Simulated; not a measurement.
# La on V(100): change of the work function

Wanted: Δφ(θ) for La/V(100), starting from the hollow site.

Method: plane-wave DFT, PBE, built-in PAW, in the first sound run; inputs show where later runs differ.

Most raw output is cut from this account.

## 1. Set-up

The cell holds 5 atoms: 5 V. Cell: a = 3.020 Å, b = 3.020 Å, c = 24.040 Å, α = 90.0°, β = 90.0°, γ = 90.0°. Vacuum lies along c.

## 2. The clean slab

The bare slab comes first, as the zero from which every change is counted. The two lowest layers are held at bulk places and the upper ones relax. The dipole correction removes the false field that a one-sided slab makes across the periodic vacuum, so each face gets a flat vacuum level of its own.

input.yaml reads:

```yaml
crystal:
  lattice:
    - [3.02, 0.0, 0.0]
    - [0.0, 3.02, 0.0]
    - [0.0, 0.0, 24.04]
  atoms:
    - { symbol: V, position: [0.0, 0.0, 0.3743760399] }
    - { symbol: V, position: [0.5, 0.5, 0.43718802] }
    - { symbol: V, position: [0.0, 0.0, 0.5] }
    - { symbol: V, position: [0.5, 0.5, 0.56281198] }
    - { symbol: V, position: [0.0, 0.0, 0.6256239601] }
kpoints:
  mp_grid: { grid: [10, 10, 1] }
hamiltonian:
  xc: pbe
scf:
  occupations: { method: fermi_dirac, width: 0.1 }
  convergence: { dr2_threshold: 1.0e-08 }
efield:
  axis: 3
  dipole_correction: true
  ramp_position: 0.97
  ramp_width: 0.06
relax:
  f_tol: 0.02
  max_steps: 60
  constraints: [{ sites: [0, 1] }]
output:
  write_potential: true
  write_density: true
  volumetric_format: npy
```

On the command line:

```bash
$ dft run input.yaml --threads 4 --pin off --max-ram 12288MiB --backend cpu --events-out ev --progress --plain --runs-dir out
```

The job ended after 18 s (4 threads of Arm Neoverse V1, shared host; peak memory 0.58 GiB).

This run has no spin polarisation, although V can carry a moment.

The steps of the relaxation:

```
step  energy less that of the first step (eV)  largest force component (eV/Å)
   1                                   0.0000                          1.2016
   2                                  -0.1479                          0.3530
   3                                  -0.1609                          0.0384
   4                                  -0.1610                          0.0054
```

Forces are held to the 8 operations that the run works with; a distortion that breaks them can't arise in this run.

The atoms that moved most (Å):

```
atom     dx     dy      dz  length
  V5  0.000  0.000  -0.264   0.264
  V3  0.000  0.000  -0.044   0.044
  V4  0.000  0.000  -0.029   0.029
```

This step gave:

```yaml
energy_at_zero_smearing: -14559.1736 eV
work_function_upper_face: 3.712 eV
work_function_lower_face: 3.833 eV
dipole_along_the_normal: 0.006085 e·Å
step_between_the_vacuum_levels: -0.1207 eV
```

Running mean over 1.51 Å of the planar mean; the ramp of the sawtooth is left out. Electron's electrostatic potential energy less the Fermi level against z:

```
z (Å)  electron's electrostatic potential energy less the Fermi level (eV)
  3.0                                                                 3.83
  3.5                                                                 3.83
  4.0                                                                 3.83
  4.5                                                                 3.83
  5.0                                                                 3.82
  5.5                                                                 3.80
  6.0                                                                 3.75
  6.5                                                                 3.59
  7.0                                                                 3.14
  7.5                                                                 1.85
  8.0                                                                -1.26
  8.5                                                                -4.91
  9.0                                                                -7.39
  9.5                                                                -7.87
 10.0                                                                -7.82
 10.5                                                                -7.90
 11.0                                                                -8.10
 11.5                                                                -8.13
 12.0                                                                -7.94
 12.5                                                                -7.74
 13.0                                                                -7.82
 13.5                                                                -8.68
 14.0                                                                -9.45
 14.5                                                                -9.22
 15.0                                                                -6.97
 15.5                                                                -3.27
 16.0                                                                0.380
 16.5                                                                 2.59
 17.0                                                                 3.32
 17.5                                                                 3.58
 18.0                                                                 3.67
 18.5                                                                 3.70
 19.0                                                                 3.71
 19.5                                                                 3.71
 20.0                                                                 3.71
 20.5                                                                 3.71
 21.0                                                                 3.71
```

The relaxation took 4 steps and lowered the energy by 0.16 eV; the largest force on the free atoms ends at 0.0054 eV/Å.

The work function of the upper face is 3.71 eV.

## 3. The covered slab, coverage 0.25 ML

System of this step: LaV20 (La/V(100)). The cell holds 21 atoms: 20 V and 1 La. Its edges and angles: a = 6.040 Å, b = 6.040 Å, c = 26.895 Å, α = 90.0°, β = 90.0°, γ = 90.0°. Vacuum lies along c.

The clean slab as it ended is repeated in the plane and the adsorbate is set on one face; the cell's size fixes the coverage, and the k-mesh shrinks with it to keep the sampling density about even. Adsorbate and upper layers relax, since the dipole depends on the height.

input.yaml reads:

```yaml
crystal:
  lattice:
    - [6.04, 0.0, 0.0]
    - [0.0, 6.04, 0.0]
    - [0.0, 0.0, 26.8946286773]
  atoms:
    - { symbol: V, position: [0.0, 0.0, 0.3346393106] }
    - { symbol: V, position: [0.25, 0.25, 0.3907843506] }
    - { symbol: V, position: [0.0, 0.0, 0.4452751376] }
    - { symbol: V, position: [0.25, 0.25, 0.5020055395] }
    - { symbol: V, position: [0.0, 0.0, 0.5493893447] }
    - { symbol: V, position: [0.0, 0.5, 0.3346393106] }
    - { symbol: V, position: [0.25, 0.75, 0.3907843506] }
    - { symbol: V, position: [0.0, 0.5, 0.4452751376] }
    - { symbol: V, position: [0.25, 0.75, 0.5020055395] }
    - { symbol: V, position: [0.0, 0.5, 0.5493893447] }
    - { symbol: V, position: [0.5, 0.0, 0.3346393106] }
    - { symbol: V, position: [0.75, 0.25, 0.3907843506] }
    - { symbol: V, position: [0.5, 0.0, 0.4452751376] }
    - { symbol: V, position: [0.75, 0.25, 0.5020055395] }
    - { symbol: V, position: [0.5, 0.0, 0.5493893447] }
    - { symbol: V, position: [0.5, 0.5, 0.3346393106] }
    - { symbol: V, position: [0.75, 0.75, 0.3907843506] }
    - { symbol: V, position: [0.5, 0.5, 0.4452751376] }
    - { symbol: V, position: [0.75, 0.75, 0.5020055395] }
    - { symbol: V, position: [0.5, 0.5, 0.5493893447] }
    - { symbol: La, position: [0.25, 0.25, 0.6653606894] }
kpoints:
  mp_grid: { grid: [5, 5, 1] }
hamiltonian:
  xc: pbe
scf:
  occupations: { method: fermi_dirac, width: 0.1 }
  convergence: { dr2_threshold: 1.0e-08 }
efield:
  axis: 3
  dipole_correction: true
  ramp_position: 0.97
  ramp_width: 0.06
relax:
  f_tol: 0.02
  max_steps: 60
  constraints: [{ sites: [0, 1, 5, 6, 10, 11, 15, 16] }]
output:
  bader: true
  dos: { projected: true, e_range: [-8, 4] }
  write_potential: true
  write_density: true
  volumetric_format: npy
  elf: true
```

Wall time 8.5 min (4 threads); peak memory 3.7 GiB; 33 min of CPU time.

Relaxation path:

```
step  energy less that of the first step (eV)  largest force component (eV/Å)
   1                                   0.0000                          1.6966
   2                                  -0.3859                          1.7417
   3                                  -0.7530                          1.6738
   4                                  -1.0978                          1.4113
   5                                  -1.3544                          0.9223
   6                                  -1.4699                          0.5608
   7                                  -1.5169                          0.1276
   8                                  -1.5196                          0.0910
   9                                  -1.5218                          0.0096
```

The run keeps the 8 symmetry operations that it works with, so distortions that break them were not tested.

The atoms that moved most (Å):

```
atom      dx      dy      dz  length
La21   0.000   0.000  -1.105   1.105
  V4   0.000   0.000   0.117   0.117
  V5  -0.073  -0.073   0.016   0.104
 V15   0.073  -0.073   0.016   0.104
 V10  -0.073   0.073   0.016   0.104
 V20   0.073   0.073   0.016   0.104
 V19   0.000   0.000  -0.050   0.050
  V9   0.000   0.000  -0.029   0.029
```

Final coordinates:

```xyz
21
Lattice="6.0400 0.0000 0.0000 0.0000 6.0400 0.0000 0.0000 0.0000 26.8946" Properties=species:S:1:pos:R:3
V     0.0000    0.0000    9.0000
V     1.5100    1.5100   10.5100
V     0.0124    0.0124   11.9636
V     1.5100    1.5100   13.6186
V    -0.0725   -0.0725   14.7920
V     0.0000    3.0200    9.0000
V     1.5100    4.5300   10.5100
V     0.0124    3.0076   11.9636
V     1.5100    4.5300   13.4727
V    -0.0725    3.0925   14.7920
V     3.0200    0.0000    9.0000
V     4.5300    1.5100   10.5100
V     3.0076    0.0124   11.9636
V     4.5300    1.5100   13.4727
V     3.0925   -0.0725   14.7920
V     3.0200    3.0200    9.0000
V     4.5300    4.5300   10.5100
V     3.0076    3.0076   11.9636
V     4.5300    4.5300   13.4514
V     3.0925    3.0925   14.7920
La    1.5100    1.5100   16.7892
```

This step gave:

```yaml
energy_at_zero_smearing: -64486.8445 eV
work_function_upper_face: 2.557 eV
work_function_lower_face: 3.834 eV
dipole_along_the_normal: 0.2574 e·Å
step_between_the_vacuum_levels: -1.277 eV
```

Running mean over 1.51 Å of the planar mean; the ramp of the sawtooth is left out. Table of electron's electrostatic potential energy less the Fermi level by z:

```
z (Å)  electron's electrostatic potential energy less the Fermi level (eV)
  3.5                                                                 3.83
  4.0                                                                 3.83
  4.5                                                                 3.83
  5.0                                                                 3.82
  5.5                                                                 3.80
  6.0                                                                 3.75
  6.5                                                                 3.58
  7.0                                                                 3.14
  7.5                                                                 1.85
  8.0                                                                -1.27
  8.5                                                                -4.93
  9.0                                                                -7.41
  9.5                                                                -7.88
 10.0                                                                -7.83
 10.5                                                                -7.95
 11.0                                                                -8.19
 11.5                                                                -8.22
 12.0                                                                -7.96
 12.5                                                                -7.69
 13.0                                                                -7.76
 13.5                                                                -8.57
 14.0                                                                -9.35
 14.5                                                                -9.16
 15.0                                                                -7.17
 15.5                                                                -4.32
 16.0                                                                -2.23
 16.5                                                                -1.59
 17.0                                                                -1.41
 17.5                                                               -0.323
 18.0                                                                 1.02
 18.5                                                                 1.97
 19.0                                                                 2.33
 19.5                                                                 2.46
 20.0                                                                 2.52
 20.5                                                                 2.54
 21.0                                                                 2.55
 21.5                                                                 2.55
 22.0                                                                 2.56
 22.5                                                                 2.56
 23.0                                                                 2.56
 23.5                                                                 2.56
```

The density of states has structure finer than the step of the table below, so its rows give means over 0.2 eV, whole bins alone (the curve runs from -8 to 1.17 eV). Peaks (eV: height): -1.74: 77.4, -1.38: 70.2, -1.20: 85.4, -1.05: 77.6, -0.96: 83.1, 0.24: 101, 0.51: 51.3.

Density of states against energy, zero at the Fermi level; means over each step:

```
energy (eV)  density of states (states/eV a cell)
       -6.4                                     0
       -6.2                                 0.115
       -6.0                                  1.32
       -5.8                                  1.30
       -5.6                                  1.41
       -5.4                                  2.51
       -5.2                                  1.44
       -5.0                                 0.946
       -4.8                                 0.763
       -4.6                                  5.09
       -4.4                                  2.48
       -4.2                                  2.25
       -4.0                                  5.39
       -3.8                                  2.23
       -3.6                                  6.55
       -3.4                                  6.02
       -3.2                                  6.97
       -3.0                                  16.0
       -2.8                                  21.7
       -2.6                                  22.7
       -2.4                                  27.8
       -2.2                                  29.6
       -2.0                                  17.6
       -1.8                                  32.3
       -1.6                                  16.3
       -1.4                                  32.1
       -1.2                                  42.5
       -1.0                                  58.0
       -0.8                                  43.4
       -0.6                                  33.4
       -0.4                                  35.3
       -0.2                                  30.6
        0.0                                  27.7
        0.2                                  46.4
        0.4                                  41.5
        0.6                                  36.4
        0.8                                  21.4
        1.0                                  23.4
```

Projected DOS per atom over height of the atomic layer and energy from the Fermi level. Layers: V4 V4 V4 V4 V4 La from below.

Ten even steps from '_' (0.00 states/eV) to '@' (3.64 states/eV), each cell a mean:
```
==..::..==@@
%%::::::++%%
**--::::++%%
++------====
++====--++==
++++++++++--
----::----..
----::--::..
--==------..
..::----::..
__......____
____________
____________
____________
____________
____________
____________
____________
____________
____________
____________
____________
```
Columns: height of the atomic layer (Å) from 9 to 16.8 (not evenly spaced); rows upwards: energy from the Fermi level (eV) from -7.96 to 1.15.

ELF in the ca plane at fractional y = 0.250, with atoms of V and La within 0.2 Å of it. It is the smooth field of the valence electrons, not physical close to the nuclei.

Ten even steps from '0' (0.00) to '9' (0.84), each cell a mean:
```
33356642345555423465544311000000000000000000
45565322224653222234555432110000000000000000
66763268742542577523555543211000000000000000
77752288861332788722466554321000000000000000
67752278851432688622465544321000000000000000
56664235433552355324555543211000000000000000
34456421235554211345544321100000000000000000
33346654456555544666543211100000000000000000
33356542345555432456642345531111100000000000
45565322224553222235643799974211110000000000
67763267742452378623436876996311111000000000
77752288861341588841327820698421111000000000
77762278851442488832337843797321111000000000
56664235532553245424535899995211110000000000
44456421135554311246642578752111100000000000
33346654466545544566543222210000000000000000
```
Columns run along c (16.0 Å, from fractional 0.29 to 0.88 of the cell), rows up along a (6.0 Å). Atoms in or near the plane, at fractional coordinates: V at (0.39, 0.25), V at (0.51, 0.25), V at (0.39, 0.75), V at (0.50, 0.75), La at (0.62, 0.25).

Electrostatic potential energy in the ca plane at fractional y = 0.250, with atoms of V and La within 0.2 Å of it. With pseudopotentials it is smooth inside the atoms' cores, unlike the true potential.

Ten even steps from '0' (-29 eV) to '9' (7 eV), each cell a mean:
```
99999988889999888899999999999999999999999999
99999853468998643689999999999999999999999999
99998510027986100168999999999999999999999999
99998302105884022048999999999999999999999999
99998401116885011058999999999999999999999999
99998731148997411379999999999999999999999999
99999876788998876889999999999999999999999999
99989999999999999999999888889999999999999999
99999988889999988899998766678999999999999999
99999853468998743579987311257899999999999999
99998510027997300048984000026889999999999999
99998302105897112027872013006889999999999999
99998401116997201037873001016889999999999999
99998731148998510268985100047899999999999999
99999876788999876789997643578899999999999999
99889999999999999999999877788999999999999999
```
Columns run along c (16.0 Å, from fractional 0.29 to 0.88 of the cell; values clipped at the 3rd and 97th percentile), rows up along a (6.0 Å). Atoms in or near the plane, at fractional coordinates: V at (0.39, 0.25), V at (0.51, 0.25), V at (0.39, 0.75), V at (0.50, 0.75), La at (0.62, 0.25).

Valence density in the ca plane at fractional y = 0.250, with atoms of V and La within 0.2 Å of it. It is the smooth field of the valence electrons, not physical close to the nuclei.

Ten steps, logarithmic in the rise over the least value, from '0' (0 e/Å³) to '9' (14 e/Å³), each cell a mean:
```
01112222222222222221111000000000000000000000
00112234322222344321110000000000000000000000
00111368752223578531110000000000000000000000
00111489973223799731110000000000000000000000
00111379863223699631110000000000000000000000
00111246642222466421110000000000000000000000
01112222222222222221111000000000000000000000
01112222222222222222111111000000000000000000
01112222222222222222111222210000000000000000
00112234432222234322222344421000000000000000
00111368752222478642223555542000000000000000
00111489973222699852224555542100000000000000
00111379862222589842224555542100000000000000
00111246542222356532223455431000000000000000
01112222222222222222112233320000000000000000
01112222222222222222111111100000000000000000
```
Columns run along c (16.0 Å, from fractional 0.29 to 0.88 of the cell), rows up along a (6.0 Å). Atoms in or near the plane, at fractional coordinates: V at (0.39, 0.25), V at (0.51, 0.25), V at (0.39, 0.75), V at (0.50, 0.75), La at (0.62, 0.25).

The relaxation took 9 steps and lowered the energy by 1.5 eV; the largest force on the free atoms ends at 0.0096 eV/Å.

By hand: a sheet of dipoles makes a step −p/(ε₀A) in the electron's potential. With e/ε₀ = 180.95 V·Å, p = 0.2574 e·Å and A = 36.48 Å², that is −180.95 × (0.2574) / 36.48 = -1.277 eV, and the two vacuum levels of the run differ by -1.277 eV.

The covered face has 2.56 eV, -1.15 eV against the clean one; the bare back face has moved by +0.00 eV, a measure of how thin the slab is.

(Part 1 of 3 ends here.)

[Logs are printed without paths, hosts, clocks, repeated set-up lines and the standing remarks that a program may print on its own settings, such as how far it seeks lower states.]

[Hosts, paths, dates, database ids (printed as entryN), source tags and the programs' standing remarks are cut or masked in the printed files.]

[Maps of the electrostatic potential energy from the program leave out the sawtooth potential of an applied field or a dipole correction, so their vacuum need not be flat; planar profiles and work functions include it.]

[The density of states shown here was stored with 400 of the rows of the run's finer table, so its peaks can read low, often by over a quarter, or be missed, and its means over a window can be off by a tenth or more.]
